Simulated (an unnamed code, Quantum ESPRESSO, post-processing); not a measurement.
# 1T-NiS2, layer by layer, part 5 of 8

Wanted: polarisability and band edges of 1T-NiS2, layer by layer.

Quantum ESPRESSO 7.5; plane-wave DFT, PBE, GBRV ultrasoft pseudopotentials; geometry by the unnamed code with PAW datasets.

So far. Step 12 (Self-consistent run, 2 layers: field 0.1 V/Å): By band count these two levels touch or overlap: there is no gap, and they are no band edges. Step 13 (Electrostatic potential, 2 layers): The slope in the vacuum is 0.100 eV/Å for an applied 0.10 V/Å, as it should be.

## Step 14: Bands along a path, 2 layers: no field

n2.f0.bands.in

```
&control
  prefix = 'n2.f0.bands'
  outdir = './out'
  pseudo_dir = './pseudo'
  calculation = 'bands'
  tefield = .true.
  dipfield = .true.
/
&system
  ibrav = 0
  nat = 6
  ntyp = 2
  ecutwfc = 40
  ecutrho = 200
  occupations = 'smearing'
  smearing = 'fd'
  degauss = 0.004
  edir = 3
  emaxpos = 0.97
  eopreg = 0.04
  eamp = 0.0
  nbnd = 34
/
&electrons
  conv_thr = 1e-07
  mixing_beta = 0.4
  electron_maxstep = 120
  mixing_mode = 'local-TF'
/
ATOMIC_SPECIES
  S   32.0600  s_pbe_v1.4.uspp.F.UPF
  Ni  58.6934  ni_pbe_v1.4.uspp.F.UPF
CELL_PARAMETERS angstrom
  3.34014256792069 0.00000000000000 0.00000000000000
  -1.67007128396034 2.89264831608110 0.00000000000000
  0.00000000000000 0.00000000000000 24.37482547680000
ATOMIC_POSITIONS crystal
  S   0.666666666667 0.333333333333 0.359719935087
  Ni  0.000000000000 -0.000000000000 0.408361135400
  S   0.333333333333 0.666666666667 0.455351168277
  S   0.666666666667 0.333333333333 0.544648828600
  Ni  -0.000000000000 0.000000000000 0.591638864633
  S   0.333333333333 0.666666666667 0.640280068002
K_POINTS crystal_b
4
  0.0000000000 0.0000000000 0.0000000000 12
  0.5000000000 0.0000000000 0.0000000000 12
  0.3333333333 0.3333333333 0.0000000000 12
  0.0000000000 0.0000000000 0.0000000000 1
```

Launch:

```bash
> cp -r out/n2.f0.save out/n2.f0.bands.save
> cp out/n2.f0.xml out/n2.f0.bands.xml
> OMP_NUM_THREADS=1 mpirun -n 4 pw.x -nk 4 -in n2.f0.bands.in > n2.f0.bands.out
```

What it wrote:

```text
[banner, memory and clock lines left out]
Program PWSCF v.7.5 starts

          URL

     Presently no symmetry can be used with electric field

     Atomic positions and unit cell read from directory:
     ./out/n2.f0.bands.save/

     G-vector sticks info

     bravais-lattice index     =            0
     lattice parameter (alat)  =       6.3120  a.u.
     unit-cell volume          =    1589.2739 (a.u.)^3
     number of atoms/cell      =            6
     number of atomic types    =            2
     number of electrons       =        60.00
     number of Kohn-Sham states=           34
     kinetic-energy cutoff     =      40.0000  Ry
     charge density cutoff     =     200.0000  Ry
     Exchange-correlation=  SLA  PW   PBX  PBC
                           (   1   4   3   4   0   0   0)

     celldm(1)=   6.311955  celldm(2)=   0.000000  celldm(3)=   0.000000
     celldm(4)=   0.000000  celldm(5)=   0.000000  celldm(6)=   0.000000

     crystal axes: (cart. coord. in units of alat)
               a(1) = (   1.000000   0.000000   0.000000 )
               a(2) = (  -0.500000   0.866025   0.000000 )
               a(3) = (   0.000000   0.000000   7.297540 )

     reciprocal axes: (cart. coord. in units 2 pi/alat)
               b(1) = (  1.000000  0.577350 -0.000000 )
               b(2) = (  0.000000  1.154701  0.000000 )
               b(3) = (  0.000000 -0.000000  0.137032 )

     PseudoPot. # 1 for S  read from file:
     ./pseudo/s_pbe_v1.4.uspp.F.UPF
     Pseudo is Ultrasoft + core correction, Zval =  6.0
     Generated by new atomic code, or converted to UPF format
     Using radial grid of  907 points,  6 beta functions with:
                l(1) =   0
                l(2) =   0
                l(3) =   1
                l(4) =   1
                l(5) =   2
                l(6) =   2
     Q(r) pseudized with  8 coefficients,  rinner =    1.300   1.300   1.300
                                                       1.300   1.300

     PseudoPot. # 2 for Ni read from file:
     ./pseudo/ni_pbe_v1.4.uspp.F.UPF
     Pseudo is Ultrasoft + core correction, Zval = 18.0
     Generated by new atomic code, or converted to UPF format
     Using radial grid of  865 points,  6 beta functions with:
                l(1) =   0
                l(2) =   0
                l(3) =   1
                l(4) =   1
                l(5) =   2
                l(6) =   2
     Q(r) pseudized with 10 coefficients,  rinner =    0.980   0.980   0.980
                                                       0.980   0.980

     atomic species   valence    mass     pseudopotential
     S                 6.00    32.06000     S ( 1.00)
     Ni               18.00    58.69340     Ni( 1.00)

     No symmetry found

   Cartesian axes

     site n.     atom                  positions (alat units)
         1        S      tau(   1) = (   0.5000000   0.2886751   2.6250708  )
         2        Ni     tau(   2) = (   0.0000000   0.0000000   2.9800319  )
         3        S      tau(   3) = (  -0.0000000   0.5773503   3.3229436  )
         4        S      tau(   4) = (   0.5000000   0.2886751   3.9745969  )
         5        Ni     tau(   5) = (   0.0000000   0.0000000   4.3175085  )
         6        S      tau(   6) = (  -0.0000000   0.5773503   4.6724697  )

     number of k points=    37  Fermi-Dirac smearing, width (Ry)=  0.0040
                       cart. coord. in units 2pi/alat
        k(    1) = (   0.0000000   0.0000000   0.0000000), wk =   0.0540541
        k(    2) = (   0.0416667   0.0240563   0.0000000), wk =   0.0540541
        k(    3) = (   0.0833333   0.0481125   0.0000000), wk =   0.0540541
        k(    4) = (   0.1250000   0.0721688   0.0000000), wk =   0.0540541
        k(    5) = (   0.1666667   0.0962250   0.0000000), wk =   0.0540541
        k(    6) = (   0.2083333   0.1202813   0.0000000), wk =   0.0540541
        k(    7) = (   0.2500000   0.1443376   0.0000000), wk =   0.0540541
        k(    8) = (   0.2916667   0.1683938   0.0000000), wk =   0.0540541
        k(    9) = (   0.3333333   0.1924501   0.0000000), wk =   0.0540541
        k(   10) = (   0.3750000   0.2165064   0.0000000), wk =   0.0540541
        k(   11) = (   0.4166667   0.2405626   0.0000000), wk =   0.0540541
        k(   12) = (   0.4583333   0.2646189   0.0000000), wk =   0.0540541
        k(   13) = (   0.5000000   0.2886751   0.0000000), wk =   0.0540541
        k(   14) = (   0.4861111   0.3127314   0.0000000), wk =   0.0540541
        k(   15) = (   0.4722222   0.3367877   0.0000000), wk =   0.0540541
        k(   16) = (   0.4583333   0.3608439   0.0000000), wk =   0.0540541
        k(   17) = (   0.4444444   0.3849002   0.0000000), wk =   0.0540541
        k(   18) = (   0.4305556   0.4089564   0.0000000), wk =   0.0540541
        k(   19) = (   0.4166667   0.4330127   0.0000000), wk =   0.0540541
        k(   20) = (   0.4027778   0.4570690   0.0000000), wk =   0.0540541
        k(   21) = (   0.3888889   0.4811252   0.0000000), wk =   0.0540541
        k(   22) = (   0.3750000   0.5051815   0.0000000), wk =   0.0540541
        k(   23) = (   0.3611111   0.5292377   0.0000000), wk =   0.0540541
        k(   24) = (   0.3472222   0.5532940   0.0000000), wk =   0.0540541
        k(   25) = (   0.3333333   0.5773503   0.0000000), wk =   0.0540541
        k(   26) = (   0.3055556   0.5292377   0.0000000), wk =   0.0540541
        k(   27) = (   0.2777778   0.4811252   0.0000000), wk =   0.0540541
        k(   28) = (   0.2500000   0.4330127   0.0000000), wk =   0.0540541
        k(   29) = (   0.2222222   0.3849002   0.0000000), wk =   0.0540541
        k(   30) = (   0.1944444   0.3367877   0.0000000), wk =   0.0540541
        k(   31) = (   0.1666667   0.2886751   0.0000000), wk =   0.0540541
        k(   32) = (   0.1388889   0.2405626   0.0000000), wk =   0.0540541
        k(   33) = (   0.1111111   0.1924501   0.0000000), wk =   0.0540541
        k(   34) = (   0.0833333   0.1443376   0.0000000), wk =   0.0540541
        k(   35) = (   0.0555556   0.0962250   0.0000000), wk =   0.0540541
        k(   36) = (   0.0277778   0.0481125   0.0000000), wk =   0.0540541
        k(   37) = (   0.0000000   0.0000000   0.0000000), wk =   0.0540541

     Dense  grid:    76029 G-vectors     FFT dimensions: (  30,  30, 216)

     Smooth grid:    54395 G-vectors     FFT dimensions: (  25,  25, 192)

     Check: negative core charge=   -0.000005

     The potential is recalculated from file :
     ./out/n2.f0.bands.save/charge-density

     negative rho (up, down):  1.597E-03 0.000E+00

     Adding external electric field

     Computed dipole along edir(3) :
        Dipole               -0.0000 Ry au,         -0.0001 Debye
[...]
-103.7427-103.7422 -64.1494 -64.1489 -64.1460 -64.1455 -64.0854 -64.0850
   -12.8391 -12.3841 -12.0377 -12.0372  -6.3306  -6.1397  -5.1764  -4.2848
    -3.9502  -3.4851  -3.4361  -3.4340  -2.9721  -2.6071  -2.2905  -1.9475
    -1.8449  -1.8104  -1.6957  -1.3821  -1.2505  -0.7429   1.0532   1.5346
     1.5769   2.0879

          k = 0.4306 0.4090 0.0000 (  6762 PWs)   bands (ev):

  -103.7427-103.7422 -64.1493 -64.1488 -64.1462 -64.1458 -64.0854 -64.0850
   -12.8005 -12.3688 -12.0224 -12.0182  -6.2548  -6.0924  -5.1845  -4.3542
    -4.0262  -3.6356  -3.4906  -3.3797  -3.0393  -2.7053  -2.2699  -2.0102
    -1.8582  -1.8275  -1.6442  -1.3590  -1.1957  -0.7705   1.0178   1.3833
     1.5407   2.0899

          k = 0.4167 0.4330 0.0000 (  6754 PWs)   bands (ev):

  -103.7427-103.7422 -64.1491 -64.1487 -64.1464 -64.1460 -64.0854 -64.0849
   -12.7546 -12.3528 -12.0066 -11.9973  -6.1635  -6.0376  -5.2008  -4.4241
    -4.1547  -3.8482  -3.5167  -3.3076  -3.0563  -2.7619  -2.2479  -2.0962
    -1.8724  -1.8504  -1.5845  -1.3516  -1.1575  -0.8072   0.9913   1.1819
     1.5537   2.0923

          k = 0.4028 0.4571 0.0000 (  6756 PWs)   bands (ev):

  -103.7427-103.7422 -64.1490 -64.1485 -64.1467 -64.1462 -64.0854 -64.0850
   -12.7023 -12.3382 -11.9912 -11.9765  -6.0577  -5.9776  -5.2297  -4.4955
    -4.3088  -4.0820  -3.5032  -3.2361  -3.0478  -2.7871  -2.2320  -2.2075
    -1.8856  -1.8765  -1.5199  -1.3532  -1.1345  -0.8450   0.9616   0.9950
     1.5807   2.0862

          k = 0.3889 0.4811 0.0000 (  6756 PWs)   bands (ev):

  -103.7427-103.7422 -64.1488 -64.1483 -64.1470 -64.1465 -64.0854 -64.0849
   -12.6447 -12.3275 -11.9771 -11.9577  -5.9389  -5.9159  -5.2751  -4.5765
    -4.4519  -4.3062  -3.4609  -3.1681  -3.0286  -2.7917  -2.3395  -2.2275
    -1.9035  -1.8954  -1.4544  -1.3567  -1.1246  -0.8812   0.8397   0.9204
     1.6248   2.0682

          k = 0.3750 0.5052 0.0000 (  6744 PWs)   bands (ev):

  -103.7427-103.7422 -64.1486 -64.1481 -64.1472 -64.1468 -64.0854 -64.0849
   -12.5832 -12.3241 -11.9649 -11.9429  -5.8573  -5.8100  -5.3364  -4.6959
    -4.5605  -4.4748  -3.4003  -3.1068  -3.0075  -2.7830  -2.4802  -2.2371
    -1.9292  -1.9001  -1.3938  -1.3570  -1.1232  -0.9176   0.7281   0.8668
     1.6833   2.0376

          k = 0.3611 0.5292 0.0000 (  6728 PWs)   bands (ev):

  -103.7427-103.7422 -64.1483 -64.1479 -64.1475 -64.1470 -64.0854 -64.0849
   -12.5197 -12.3321 -11.9544 -11.9340  -5.8090  -5.6769  -5.4038  -4.8608
    -4.6265  -4.5648  -3.3317  -3.0558  -2.9911  -2.7666  -2.6123  -2.2581
    -1.9512  -1.9010  -1.3519  -1.3467  -1.1205  -0.9578   0.6664   0.8058
     1.7502   1.9952

          k = 0.3472 0.5533 0.0000 (  6716 PWs)   bands (ev):

  -103.7427-103.7422 -64.1481 -64.1477 -64.1476 -64.1472 -64.0854 -64.0849
   -12.4569 -12.3559 -11.9452 -11.9321  -5.7795  -5.5553  -5.4592  -5.0101
    -4.6527  -4.6152  -3.2704  -3.0183  -2.9871  -2.7504  -2.7106  -2.2816
    -1.9666  -1.9003  -1.3415  -1.3243  -1.1010  -1.0046   0.6549   0.7439
     1.8190   1.9430

          k = 0.3333 0.5774 0.0000 (  6678 PWs)   bands (ev):

  -103.7426-103.7422 -64.1479 -64.1478 -64.1474 -64.1474 -64.0854 -64.0849
   -12.3991 -12.3988 -11.9372 -11.9368  -5.7717  -5.4892  -5.4891  -5.0754
    -4.6457  -4.6454  -3.2438  -2.9964  -2.9964  -2.7450  -2.7448  -2.2927
    -1.9724  -1.8997  -1.3277  -1.3276  -1.0573  -1.0571   0.6875   0.6877
     1.8840   1.8841

          k = 0.3056 0.5292 0.0000 (  6738 PWs)   bands (ev):

  -103.7427-103.7422 -64.1484 -64.1479 -64.1475 -64.1470 -64.0854 -64.0849
   -12.5498 -12.3291 -11.9493 -11.9263  -5.7658  -5.5727  -5.4964  -4.9066
    -4.6371  -4.5555  -3.3162  -3.0492  -3.0086  -2.7828  -2.6104  -2.2400
    -1.9446  -1.8966  -1.3716  -1.3318  -1.1380  -0.9215   0.6102   0.8452
     1.7628   1.9811

          k = 0.2778 0.4811 0.0000 (  6768 PWs)   bands (ev):

  -103.7427-103.7422 -64.1486 -64.1482 -64.1470 -64.1466 -64.0854 -64.0850
   -12.7819 -12.3901 -11.9323 -11.9108  -5.7064  -5.6250  -5.4583  -4.7868
    -4.4179  -4.4056  -3.3931  -3.1832  -3.0885  -2.8281  -2.3370  -2.1253
    -1.8614  -1.8608  -1.4403  -1.4232  -1.0950  -0.7477   0.5948   1.0429
     1.6829   2.0046

          k = 0.2500 0.4330 0.0000 (  6780 PWs)   bands (ev):

  -103.7427-103.7422 -64.1486 -64.1482 -64.1466 -64.1461 -64.0855 -64.0850
   -13.0748 -12.5787 -11.9656 -11.8292  -5.6568  -5.5482  -5.2756  -4.7395
    -4.2455  -4.1094  -3.4770  -3.3082  -3.1654  -2.8596  -2.0224  -2.0130
    -1.7754  -1.7611  -1.5250  -1.4381  -0.9889  -0.5536   0.6451   1.1630
     1.7277   1.9303

          k = 0.2222 0.3849 0.0000 (  6774 PWs)   bands (ev):

  -103.7427-103.7423 -64.1484 -64.1479 -64.1461 -64.1457 -64.0855 -64.0850
   -13.4018 -12.8373 -12.0307 -11.7519  -5.6275  -5.3662  -4.9315  -4.6619
    -4.1128  -3.8677  -3.7039  -3.2572  -3.1852  -2.8837  -1.8840  -1.8089
    -1.7253  -1.6427  -1.4333  -1.3162  -0.8584  -0.3571   0.7592   1.1861
     1.7568   1.8900

          k = 0.1944 0.3368 0.0000 (  6796 PWs)   bands (ev):

  -103.7428-103.7423 -64.1480 -64.1475 -64.1457 -64.1452 -64.0856 -64.0852
   -13.7372 -13.1264 -12.1246 -11.6989  -5.5778  -5.1459  -4.5195  -4.5085
    -4.0299  -3.9200  -3.7400  -3.1509  -3.1311  -2.8927  -1.8208  -1.7472
    -1.6620  -1.3517  -1.2118  -1.0669  -0.7177  -0.1679   0.9273   1.2078
     1.5133   2.0516

          k = 0.1667 0.2887 0.0000 (  6795 PWs)   bands (ev):

  -103.7428-103.7423 -64.1473 -64.1469 -64.1453 -64.1449 -64.0857 -64.0852
   -14.0601 -13.4181 -12.2384 -11.6744  -5.5101  -4.9591  -4.3706  -4.2680
    -4.0008  -3.7798  -3.6962  -3.1174  -2.9653  -2.8407  -1.8111  -1.7338
    -1.3775  -1.1537  -0.8777  -0.7993  -0.5740   0.0310   1.0647   1.2774
     1.3189   2.1463

          k = 0.1389 0.2406 0.0000 (  6801 PWs)   bands (ev):

  -103.7428-103.7424 -64.1466 -64.1462 -64.1450 -64.1445 -64.0858 -64.0853
   -14.3541 -13.6916 -12.3602 -11.6747  -5.4587  -4.8115  -4.4773  -4.0684
    -4.0179  -3.6693  -3.2900  -3.0536  -2.7755  -2.7062  -1.7581  -1.6969
    -1.0224  -1.0083  -0.6007  -0.5977  -0.3847   0.2768   0.9293   1.4047
     1.4685   2.1574

          k = 0.1111 0.1925 0.0000 (  6833 PWs)   bands (ev):

  -103.7429-103.7424 -64.1460 -64.1455 -64.1447 -64.1443 -64.0859 -64.0854
   -14.6077 -13.9318 -12.4778 -11.6921  -5.4692  -4.6771  -4.5027  -4.0618
    -4.0278  -3.6917  -2.8227  -2.8166  -2.5765  -2.5422  -1.6510  -1.6087
    -0.8803  -0.6789  -0.5175  -0.4545  -0.1523   0.5638   0.9056   1.5775
     1.6901   2.1004

          k = 0.0833 0.1443 0.0000 (  6823 PWs)   bands (ev):

  -103.7429-103.7424 -64.1453 -64.1448 -64.1445 -64.1440 -64.0859 -64.0855
   -14.8122 -14.1281 -12.5805 -11.7175  -5.5398  -4.5445  -4.4221  -4.1140
    -4.0604  -3.7886  -2.5163  -2.5054  -2.3881  -2.3865  -1.5022  -1.4326
    -0.7767  -0.5318  -0.4960  -0.1808  -0.0495   0.8602   1.1739   1.7188
     1.8712   2.0479

          k = 0.0556 0.0962 0.0000 (  6811 PWs)   bands (ev):

  -103.7429-103.7425 -64.1447 -64.1443 -64.1442 -64.1439 -64.0860 -64.0855
   -14.9621 -14.2729 -12.6598 -11.7424  -5.6239  -4.4143  -4.2970  -4.1594
    -4.1028  -3.9090  -2.3264  -2.3148  -2.2681  -2.2533  -1.4050  -1.1913
    -0.8064  -0.4298  -0.3122   0.0097   0.0750   1.1402   1.5628   1.6941
     1.9995   2.1318

          k = 0.0278 0.0481 0.0000 (  6801 PWs)   bands (ev):

  -103.7429-103.7425 -64.1443 -64.1442 -64.1439 -64.1438 -64.0861 -64.0856
   -15.0534 -14.3616 -12.7097 -11.7600  -5.6852  -4.2909  -4.2028  -4.1777
    -4.1333  -4.0285  -2.2248  -2.2173  -2.1969  -2.1899  -1.4010  -1.0277
    -0.8608  -0.2396  -0.1455   0.1384   0.2055   1.2257   1.7510   1.8116
     2.1431   2.2246

          k = 0.0000 0.0000 0.0000 (  6813 PWs)   bands (ev):

  -103.7430-103.7425 -64.1442 -64.1442 -64.1437 -64.1437 -64.0861 -64.0856
   -15.0841 -14.3915 -12.7267 -11.7664  -5.7072  -4.2054  -4.2054  -4.1444
    -4.1444  -4.1126  -2.1901  -2.1901  -2.1726  -2.1726  -1.4159  -0.9844
    -0.8773  -0.1112  -0.1112   0.2335   0.2335   1.1762   1.8558   1.8558
     2.2454   2.2454

     XML data file, pseudopotentials, collected wavefunctions

[key lines of the parts left out:]
Dipole field         -0.0000 Ry au,
```

Hardware: 4 MPI ranks of AMD EPYC 7R13 (Zen 3), shared host.

Read from the output:

- dipole along the normal: -2.08e-5 e·Å
- valence top, on the run's zero: 1.226 eV
- conduction bottom, on the run's zero: 0.5948 eV

Band numbers count within the set of bands kept for display. The electronic bands at the labelled points (eV, zero at the Fermi level; # counts the bands kept):

| point | #15 | #16 | #17 | #18 | #19 | #20 | #21 | #22 |
| --- | --- | --- | --- | --- | --- | --- | --- | --- |
| Γ | -0.75 | -0.40 | -0.40 | 0.54 | 1.22 | 1.22 | 1.61 | 1.61 |
| halfway | -1.43 | -1.35 | -1.08 | -0.46 | 0.00 | 0.91 | 1.20 | 1.54 |
| M | -2.44 | -2.19 | -2.18 | -1.38 | 0.62 | 0.85 | 1.20 | 1.62 |
| halfway | -2.22 | -1.99 | -1.79 | -1.44 | 0.36 | 0.55 | 0.92 | 1.46 |
| K | -1.96 | -1.96 | -1.69 | -1.69 | 0.05 | 0.05 | 1.25 | 1.25 |
| halfway | -1.51 | -1.43 | -1.21 | -0.60 | 0.43 | 0.64 | 0.68 | 1.51 |
| Γ | -0.75 | -0.40 | -0.40 | 0.54 | 1.22 | 1.22 | 1.61 | 1.61 |

By band count these two levels touch or overlap: there is no gap, and they are no band edges.

## Step 15: Polarisability from the dipole between 0 and 0.1 V/A, 2 layers

Numbers from this step:

```
change of slope in the vacuum : 0.10000 eV/Å
polarisability a cell         : 6.866 Å³
sheet polarisability 4πα/A    : 8.929 Å
```

The change of the potential energy, second field less first by z:

z (Å), change of the potential energy, second field less first (eV) and a bar from the least value:
```
        0     -0.386 #######
        1     -0.672 
        2     -0.572 ##
        3     -0.472 #####
        4     -0.372 #######
        5     -0.272 #########
        6     -0.173 ###########
        7     -0.079 ##############
        8     -0.017 ###############
        9     -0.003 ###############
       10     -0.003 ###############
       11     -0.003 ###############
       12     -0.001 ###############
       13      0.002 ###############
       14      0.003 ###############
       15      0.003 ###############
       16      0.009 ################
       17      0.051 #################
       18      0.137 ###################
       19      0.236 #####################
       20      0.335 #######################
       21      0.435 #########################
       22      0.535 ############################
       23      0.635 ##############################
       24      0.171 ###################
```

(Part 5 of 8 ends here.)

[Logs are printed without paths, hosts, clocks, repeated set-up lines and the standing remarks that a program may print on its own settings, such as how far it seeks lower states.]

[Hosts, paths, dates, database ids (printed as entryN), source tags and the programs' standing remarks are cut or masked in the printed files.]

[Maps of the electrostatic potential energy from the unnamed code leave out the sawtooth potential of an applied field or a dipole correction, so their vacuum need not be flat; planar profiles and work functions include it.]
